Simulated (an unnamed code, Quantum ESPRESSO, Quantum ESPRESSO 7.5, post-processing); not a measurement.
**honeycomb PAs, layer by layer**

Aim: screening, gap and ionisation potential of honeycomb PAs against the number of layers.

Program: Quantum ESPRESSO 7.5. Level of theory: plane-wave DFT, PBEsol, GBRV ultrasoft pseudopotentials (geometry by the unnamed code with PAW datasets; geometry under PBE and PBE-D3(BJ)). Results are calculated unless marked as measured.

Most raw output is cut from this account.

### Step 1. Starting point

The cell holds 2 atoms: 1 As and 1 P. Its edges and angles: a = 3.440 Å, b = 3.440 Å, c = 18.320 Å, α = 90.0°, β = 90.0°, γ = 120.0°. It derives from PAs. Vacuum lies along c.

This sheet is a model structure: its symmetry is held, and its stability is not tested here.

### Step 2. Geometry from the unnamed code, 1 layer

The geometry comes first, from a plane-wave PAW code, so that the later runs on this slab share one structure.

File input.yaml:

```yaml
crystal:
  lattice:
    - [3.44, 0.0, 0.0]
    - [-1.72, 2.979127389, 0.0]
    - [0.0, 0.0, 18.32]
  atoms:
    - { symbol: As, position: [0.6666666667, 0.3333333333, 0.4639737991] }
    - { symbol: P, position: [0.3333333333, 0.6666666667, 0.5360262009] }
kpoints:
  mp_grid: { grid: [12, 12, 1] }
hamiltonian:
  xc: pbe
scf:
  occupations: { method: fermi_dirac, width: 0.05 }
  convergence: { dr2_threshold: 1.0e-08 }
efield:
  axis: 3
  dipole_correction: true
  ramp_position: 0.97
  ramp_width: 0.04
relax:
  f_tol: 0.01
  cell: { fix: [c, alpha, beta] }
output:
  write_potential: true
  write_density: true
  volumetric_format: npy
```

On the command line:

```sh
$ dft run input.yaml --threads 4 --pin off --max-ram 8192MiB --backend cpu --events-out ev --progress --plain --runs-dir out
```

Run time: 8 s. Hardware: 4 threads of Intel Xeon Platinum 8488C (Sapphire Rapids), shared host; peak memory 0.6 GiB.

The steps of the relaxation:

```
step  energy less that of the first step (eV)  largest force component (eV/Å)  pressure (GPa)  volume (Å³)
   1                                   0.0000                          0.0304            0.13       187.75
   2                                  -0.0006                          0.0602            0.05       189.09
   3                                  -0.0004                          0.0998           -0.08       189.51
   4                                  -0.0008                          0.0003            0.00       189.27
  5*                                  -0.0008                          0.0003            0.00       189.27
```

Relaxation steps marked * repeat the geometry before them on a plane-wave basis chosen anew for their cell, so energy and pressure can jump there. Relaxation step 3 was tried and not accepted.

```
cell as run  before  after  change
      a (Å)   3.440  3.454  +0.4 %
      b (Å)   3.440  3.454  +0.4 %
```

The relaxed structure:

```xyz
2
Lattice="3.4540 0.0000 0.0000 -1.7270 2.9912 0.0000 0.0000 0.0000 18.3200" Properties=species:S:1:pos:R:3
As    1.7270    0.9971    8.5006
P     0.0000    1.9941    9.8194
```

Numbers from this step:

| Property | Result |
| --- | --- |
| free energy | -5611.7117 eV |
| Fermi energy | -1.919 eV |
| gap by band count | 1.845 eV |
| symmetry operations | 6 |
| dipole along the normal | -0.02886 e·Å |
| vacuum level at the upper face over a Fermi level inside the gap | 5.151 eV |
| vacuum level at the lower face over a Fermi level inside the gap | 4.646 eV |

### Step 3. SCF with pw.x, 1 layer: no field

The zero-field run is the reference. tefield and dipfield are on already, so that all runs share k-points and boundary.

Level of this step: plane-wave DFT, PBEsol, GBRV ultrasoft pseudopotentials (Quantum ESPRESSO 7.5).

File n1.f0.in:

```
&control
  prefix = 'n1.f0'
  outdir = './out'
  pseudo_dir = './pseudo'
  calculation = 'scf'
  tprnfor = .true.
  tefield = .true.
  dipfield = .true.
/
&system
  ibrav = 0
  nat = 2
  ntyp = 2
  ecutwfc = 40
  ecutrho = 200
  occupations = 'smearing'
  smearing = 'fd'
  degauss = 0.004
  edir = 3
  emaxpos = 0.97
  eopreg = 0.04
  eamp = 0.0
  nbnd = 9
/
&electrons
  conv_thr = 1e-09
  mixing_beta = 0.4
  electron_maxstep = 120
  mixing_mode = 'plain'
/
ATOMIC_SPECIES
  As  74.9216  as_pbesol_v1.uspp.F.UPF
  P   30.9738  p_pbesol_v1.5.uspp.F.UPF
CELL_PARAMETERS angstrom
  3.45395558311487 0.00000000000000 -0.00000000000000
  -1.72697779155744 2.99121327852057 0.00000000000000
  -0.00000000000000 0.00000000000000 18.32000000000000
ATOMIC_POSITIONS crystal
  As  0.666666666667 0.333333333333 0.464008411086
  P   0.333333333333 0.666666666667 0.535991588914
K_POINTS automatic
  12 12 1 0 0 0
```

On the command line:

```sh
$ OMP_NUM_THREADS=1 mpirun -n 4 pw.x -nk 4 -in n1.f0.in > n1.f0.out
```

Numbers from this step:

```
free energy                          : -754.3073 eV
Fermi energy                         : -2.360 eV
dipole along the normal              : -0.02650 e·Å
valence top, on the run's zero       : -3.239 eV
conduction bottom, on the run's zero : -1.457 eV
gap by band count                    : 1.783 eV
```

The run needed 10 iterations to bring the estimated error under 1e-09 Ry; the largest force on any atom, held or free, is 0.09 eV/Å.

### Step 4. Electrostatic potential, 1 layer

The vacuum level is read from the electrostatic potential (plot_num = 11), averaged over planes.

File n1.f0.pot.in:

```
&inputpp
  prefix = 'n1.f0'
  outdir = './out'
  filplot = 'n1.f0.pot.dat'
  plot_num = 11
/
```

On the command line:

```sh
$ OMP_NUM_THREADS=1 mpirun -n 4 pp.x -in n1.f0.pot.in > n1.f0.pot.out
```

This step gave:

```
slope of the potential above                                          : 9.03e-5 eV/Å
upper vacuum line continued to the top atoms, over the valence top    : 6.083 eV
slope of the potential below                                          : -6.20e-5 eV/Å
lower vacuum line continued to the bottom atoms, over the valence top : 5.619 eV
vacuum level at the upper face over the valence top of the mesh       : 6.084 eV
vacuum level at the lower face over the valence top of the mesh       : 5.620 eV
```

Electrostatic potential energy of an electron, with the sawtooth; zero at the highest filled level of the SCF mesh. Potential energy, planar mean against z:

```
z (Å)  potential energy, planar mean (eV)
  0.0                                5.74
  0.5                                5.62
  1.0                                5.62
  1.5                                5.62
  2.0                                5.62
  2.5                                5.62
  3.0                                5.62
  3.5                                5.62
  4.0                                5.62
  4.5                                5.62
  5.0                                5.62
  5.5                                5.61
  6.0                                5.57
  6.5                                5.44
  7.0                                4.90
  7.5                                2.73
  8.0                                4.63
  8.5                                27.9
  9.0                                1.51
  9.5                               -9.51
 10.0                               -9.65
 10.5                              0.0848
 11.0                                4.60
 11.5                                5.73
 12.0                                6.00
 12.5                                6.06
 13.0                                6.08
 13.5                                6.08
 14.0                                6.08
 14.5                                6.08
 15.0                                6.08
 15.5                                6.08
 16.0                                6.08
 16.5                                6.08
 17.0                                6.08
 17.5                                6.08
 18.0                                5.94
```

### Step 5. Ground state, 1 layer: field 0.1 V/Å

eamp is the field in Hartree atomic units (1 a.u. = 51.42 V/Å). With dipfield on, it is the field in the vacuum beside an isolated sheet. The run starts from the density of the one before.

n1.f1.in, as its differences from the input of step 3:

```diff
@@ -1,3 +1,3 @@
 &control
-  prefix = 'n1.f0'
+  prefix = 'n1.f1'
   outdir = './out'
@@ -21,3 +21,3 @@
   eopreg = 0.04
-  eamp = 0.0
+  eamp = 0.00194469
   nbnd = 9
@@ -29,2 +29,3 @@
   mixing_mode = 'plain'
+  startingpot = 'file'
 /
```

On the command line:

```sh
$ cp -r out/n1.f0.save out/n1.f1.save
$ OMP_NUM_THREADS=1 mpirun -n 4 pw.x -nk 4 -in n1.f1.in > n1.f1.out
```

Read from the output:

```
free energy                          : -754.3058 eV
Fermi energy                         : -2.350 eV
dipole along the normal              : -0.004393 e·Å
valence top, on the run's zero       : -3.229 eV
conduction bottom, on the run's zero : -1.448 eV
gap by band count                    : 1.781 eV
```

### Step 6. Potential by pp.x, 1 layer

File n1.f1.pot.in:

```
&inputpp
  prefix = 'n1.f1'
  outdir = './out'
  filplot = 'n1.f1.pot.dat'
  plot_num = 11
/
```

On the command line:

```sh
$ OMP_NUM_THREADS=1 mpirun -n 4 pp.x -in n1.f1.pot.in > n1.f1.pot.out
```

This step gave:

| Property | Result |
| --- | --- |
| slope of the potential above | 0.1001 eV/Å |
| upper vacuum line continued to the top atoms, over the valence top | 5.962 eV |
| slope of the potential below | 0.09992 eV/Å |
| lower vacuum line continued to the bottom atoms, over the valence top | 5.753 eV |

The slope in the vacuum is 0.100 eV/Å for an applied 0.10 V/Å, as it should be.

### Step 7. Bands along a path, 1 layer: no field

The density is frozen and the levels are solved along a path.

n1.f0.bands.in, as its differences from the input of step 5:

```diff
@@ -1,7 +1,6 @@
 &control
-  prefix = 'n1.f1'
+  prefix = 'n1.f0.bands'
   outdir = './out'
   pseudo_dir = './pseudo'
-  calculation = 'scf'
-  tprnfor = .true.
+  calculation = 'bands'
   tefield = .true.
@@ -21,3 +20,3 @@
   eopreg = 0.04
-  eamp = 0.00194469
+  eamp = 0.0
   nbnd = 9
@@ -25,7 +24,6 @@
 &electrons
-  conv_thr = 1e-09
+  conv_thr = 1e-07
   mixing_beta = 0.4
   electron_maxstep = 120
-  mixing_mode = 'plain'
-  startingpot = 'file'
+  mixing_mode = 'local-TF'
 /
@@ -41,3 +39,7 @@
   P   0.333333333333 0.666666666667 0.535991588914
-K_POINTS automatic
-  12 12 1 0 0 0
+K_POINTS crystal_b
+4
+  0.0000000000 0.0000000000 0.0000000000 12
+  0.5000000000 0.0000000000 0.0000000000 12
+  0.3333333333 0.3333333333 0.0000000000 12
+  0.0000000000 0.0000000000 0.0000000000 1
```

On the command line:

```sh
$ cp -r out/n1.f0.save out/n1.f0.bands.save
$ cp out/n1.f0.xml out/n1.f0.bands.xml
$ OMP_NUM_THREADS=1 mpirun -n 4 pw.x -nk 4 -in n1.f0.bands.in > n1.f0.bands.out
```

Numbers from this step:

| Property | Result |
| --- | --- |
| dipole along the normal | -0.02650 e·Å |
| valence top, on the run's zero | -3.239 eV |
| conduction bottom, on the run's zero | -1.457 eV |
| gap by band count | 1.782 eV |

Band numbers count within the set of bands kept for display. The electronic bands at the labelled points (eV, zero at the highest filled level of the SCF mesh; v1 is the highest filled band, c1 the lowest empty one):

```csv
point,v4,v3,v2,v1,c1,c2,c3,c4
Γ,-6.63,-0.39,0.00,0.00,2.68,3.75,3.75,5.17
halfway,-6.66,-3.46,-1.23,-0.16,1.98,4.74,4.87,6.12
M,-8.85,-3.25,-2.00,-1.40,2.01,3.39,4.94,6.43
halfway,-8.92,-3.92,-2.45,-1.38,2.86,3.98,4.60,6.90
K,-9.38,-4.76,-1.84,-1.78,2.13,5.01,5.12,8.31
halfway,-6.83,-3.44,-2.41,-0.14,3.11,3.89,5.28,6.43
Γ,-6.63,-0.39,0.00,0.00,2.68,3.75,3.75,5.17
```

Along this path the valence top lies at Γ and the conduction bottom between Γ and M.

### Step 8. Polarisability from the dipole between 0 and 0.1 V/A, 1 layer

Read from the output:

```
change of slope in the vacuum : 0.09999 eV/Å
polarisability a cell         : 3.184 Å³
sheet polarisability 4πα/A    : 3.873 Å
```

The change of the potential energy, second field less first by z:

z (Å), change of the potential energy, second field less first (eV) and a bar from the least value:
```
      0.0     -0.355 #######
      0.5     -0.666 
      1.0     -0.616 #
      1.5     -0.566 ##
      2.0     -0.516 ###
      2.5     -0.466 #####
      3.0     -0.416 ######
      3.5     -0.366 #######
      4.0     -0.316 ########
      4.5     -0.266 #########
      5.0     -0.216 ##########
      5.5     -0.167 ###########
      6.0     -0.120 ############
      6.5     -0.075 #############
      7.0     -0.038 ##############
      7.5     -0.014 ###############
      8.0     -0.004 ###############
      8.5      0.000 ###############
      9.0      0.000 ###############
      9.5     -0.001 ###############
     10.0      0.001 ###############
     10.5      0.008 ###############
     11.0      0.026 ################
     11.5      0.059 #################
     12.0      0.101 ##################
     12.5      0.148 ###################
     13.0      0.197 ####################
     13.5      0.247 #####################
     14.0      0.297 ######################
     14.5      0.347 #######################
     15.0      0.397 ########################
     15.5      0.447 #########################
     16.0      0.497 ###########################
     16.5      0.547 ############################
     17.0      0.597 #############################
     17.5      0.647 ##############################
     18.0      0.244 #####################
```

### Step 9. Relaxation with the unnamed code, 2 layers

Level of this step: plane-wave DFT, PBE-D3(BJ), unnamed-code PAW (unnamed code).

System of this step: honeycomb PAs, 2 layers, AA' stacking. The cell holds 4 atoms: 2 As and 2 P. Cell: a = 3.440 Å, b = 3.440 Å, c = 22.940 Å, α = 90.0°, β = 90.0°, γ = 120.0°. It derives from PAs. Vacuum lies along c.

input.yaml, the sections that differ from step 2:

```yaml
crystal:
  lattice:
    - [3.44, 0.0, 0.0]
    - [-1.72, 2.979127389, 0.0]
    - [0.0, 0.0, 22.94]
  atoms:
    - { symbol: As, position: [0.6666666667, 0.3333333333, 0.3705318221] }
    - { symbol: P, position: [0.3333333333, 0.6666666667, 0.4280732345] }
    - { symbol: As, position: [0.3333333333, 0.6666666667, 0.5719267655] }
    - { symbol: P, position: [0.6666666667, 0.3333333333, 0.6294681779] }
hamiltonian:
  xc: pbe
  dispersion: d3bj
# kpoints, scf, efield, relax, output: as in step 2
```

On the command line:

```sh
$ dft run input.yaml --threads 4 --pin off --max-ram 8192MiB --backend cpu --events-out ev --progress --plain --runs-dir out
```

Run time: 21 s. Hardware: 4 threads; peak memory 0.68 GiB; 78 s of CPU time.

The steps of the relaxation:

```csv
step,energy less that of the first step (eV),largest force component (eV/Å),pressure (GPa),volume (Å³)
1,0.0000,0.2944,0.17,235.09
2,-0.0752,0.1177,-0.01,234.48
3,-0.0772,0.3076,-0.26,232.17
4,-0.0829,0.0678,-0.07,232.76
5,-0.0836,0.0152,-0.03,232.64
6,-0.0836,0.0011,-0.01,232.51
7*,-0.0835,0.0011,-0.01,232.51
```

Relaxation steps marked * repeat the geometry before them on a plane-wave basis chosen anew for their cell, so energy and pressure can jump there.

```csv
cell as run,before,after,change
a (Å),3.440,3.421,-0.6 %
b (Å),3.440,3.421,-0.6 %
```

The atoms that moved most (Å, along periodic axes as changes of fractional coordinates times the final cell, across vacuum about the mean position):

```csv
atom,dx,dy,dz,length
P4,0.000,0.000,0.298,0.298
As1,0.000,0.000,-0.298,0.298
P2,0.000,0.000,-0.293,0.293
As3,0.000,0.000,0.293,0.293
```

The relaxed structure:

```xyz
4
Lattice="3.4210 0.0000 0.0000 -1.7105 2.9627 0.0000 0.0000 0.0000 22.9400" Properties=species:S:1:pos:R:3
As    1.7105    0.9876    8.2018
P     0.0000    1.9751    9.5266
As    0.0000    1.9751   13.4132
P     1.7105    0.9876   14.7384
```

Numbers from this step:

| Property | Result |
| --- | --- |
| free energy | -11224.3814 eV |
| Fermi energy | 2.26e-4 eV |
| gap by band count | 1.216 eV |
| dipole along the normal | -0.05436 e·Å |
| vacuum level at the upper face over a Fermi level inside the gap | 5.339 eV |
| vacuum level at the lower face over a Fermi level inside the gap | 4.368 eV |

### Step 10. Ground state, 2 layers: no field

Level of this step: plane-wave DFT, PBEsol, GBRV ultrasoft pseudopotentials (Quantum ESPRESSO 7.5).

File n2.f0.in:

```
&control
  prefix = 'n2.f0'
  outdir = './out'
  pseudo_dir = './pseudo'
  calculation = 'scf'
  tprnfor = .true.
  tefield = .true.
  dipfield = .true.
/
&system
  ibrav = 0
  nat = 4
  ntyp = 2
  ecutwfc = 40
  ecutrho = 200
  occupations = 'smearing'
  smearing = 'fd'
  degauss = 0.004
  edir = 3
  emaxpos = 0.97
  eopreg = 0.04
  eamp = 0.0
  nbnd = 14
/
&electrons
  conv_thr = 1e-09
  mixing_beta = 0.4
  electron_maxstep = 120
  mixing_mode = 'plain'
/
ATOMIC_SPECIES
  As  74.9216  as_pbesol_v1.uspp.F.UPF
  P   30.9738  p_pbesol_v1.5.uspp.F.UPF
CELL_PARAMETERS angstrom
  3.42103224230637 0.00000000000000 -0.00000000000000
  -1.71051612115319 2.96270082900296 -0.00000000000000
  -0.00000000000000 -0.00000000000000 22.94000000000000
ATOMIC_POSITIONS crystal
  As  0.666666666667 0.333333333333 0.357534850985
  P   0.333333333333 0.666666666667 0.415281175199
  As  0.333333333333 0.666666666667 0.584705779061
  P   0.666666666667 0.333333333333 0.642478194755
K_POINTS automatic
  12 12 1 0 0 0
```

On the command line:

```sh
$ OMP_NUM_THREADS=1 mpirun -n 4 pw.x -nk 4 -in n2.f0.in > n2.f0.out
```

This step gave:

| Item | Value |
| --- | --- |
| free energy | -1508.6290 eV |
| Fermi energy | -0.672 eV |
| dipole along the normal | -0.04970 e·Å |
| valence top, on the run's zero | -1.288 eV |
| conduction bottom, on the run's zero | -0.1062 eV |
| gap by band count | 1.182 eV |

### Step 11. Potential by pp.x, 2 layers

File n2.f0.pot.in:

```
&inputpp
  prefix = 'n2.f0'
  outdir = './out'
  filplot = 'n2.f0.pot.dat'
  plot_num = 11
/
```

On the command line:

```sh
$ OMP_NUM_THREADS=1 mpirun -n 4 pp.x -in n2.f0.pot.in > n2.f0.pot.out
```

Numbers from this step:

| Property | Result |
| --- | --- |
| slope of the potential above | -4.19e-5 eV/Å |
| upper vacuum line continued to the top atoms, over the valence top | 5.982 eV |
| slope of the potential below | -1.51e-4 eV/Å |
| lower vacuum line continued to the bottom atoms, over the valence top | 5.094 eV |
| vacuum level at the upper face over the valence top of the mesh | 5.982 eV |
| vacuum level at the lower face over the valence top of the mesh | 5.094 eV |

### Step 12. Self-consistent run, 2 layers: field 0.1 V/Å

n2.f1.in, as its differences from the input of step 10:

```diff
@@ -1,3 +1,3 @@
 &control
-  prefix = 'n2.f0'
+  prefix = 'n2.f1'
   outdir = './out'
@@ -21,3 +21,3 @@
   eopreg = 0.04
-  eamp = 0.0
+  eamp = 0.00194469
   nbnd = 14
@@ -29,2 +29,3 @@
   mixing_mode = 'plain'
+  startingpot = 'file'
 /
```

On the command line:

```sh
$ cp -r out/n2.f0.save out/n2.f1.save
$ OMP_NUM_THREADS=1 mpirun -n 4 pw.x -nk 4 -in n2.f1.in > n2.f1.out
```

This step gave:

- free energy: -1508.6262 eV
- Fermi energy: -0.6655 eV
- dipole along the normal: -0.005267 e·Å
- valence top, on the run's zero: -1.217 eV
- conduction bottom, on the run's zero: -0.1401 eV
- gap by band count: 1.077 eV

### Step 13. Potential by pp.x, 2 layers

File n2.f1.pot.in:

```
&inputpp
  prefix = 'n2.f1'
  outdir = './out'
  filplot = 'n2.f1.pot.dat'
  plot_num = 11
/
```

On the command line:

```sh
$ OMP_NUM_THREADS=1 mpirun -n 4 pp.x -in n2.f1.pot.in > n2.f1.pot.out
```

Numbers from this step:

```
slope of the potential above                                          : 0.09995 eV/Å
upper vacuum line continued to the top atoms, over the valence top    : 5.859 eV
slope of the potential below                                          : 0.09983 eV/Å
lower vacuum line continued to the bottom atoms, over the valence top : 5.110 eV
```

The slope in the vacuum is 0.100 eV/Å for an applied 0.10 V/Å, as it should be.

(Continued in part 2 of 2.)

[Logs are printed without paths, hosts, clocks, repeated set-up lines and the standing remarks that a program may print on its own settings, such as how far it seeks lower states.]

[Hosts, paths, dates, database ids (printed as entryN), source tags and the programs' standing remarks are cut or masked in the printed files.]

[Maps of the electrostatic potential energy from the unnamed code leave out the sawtooth potential of an applied field or a dipole correction, so their vacuum need not be flat; planar profiles and work functions include it.]
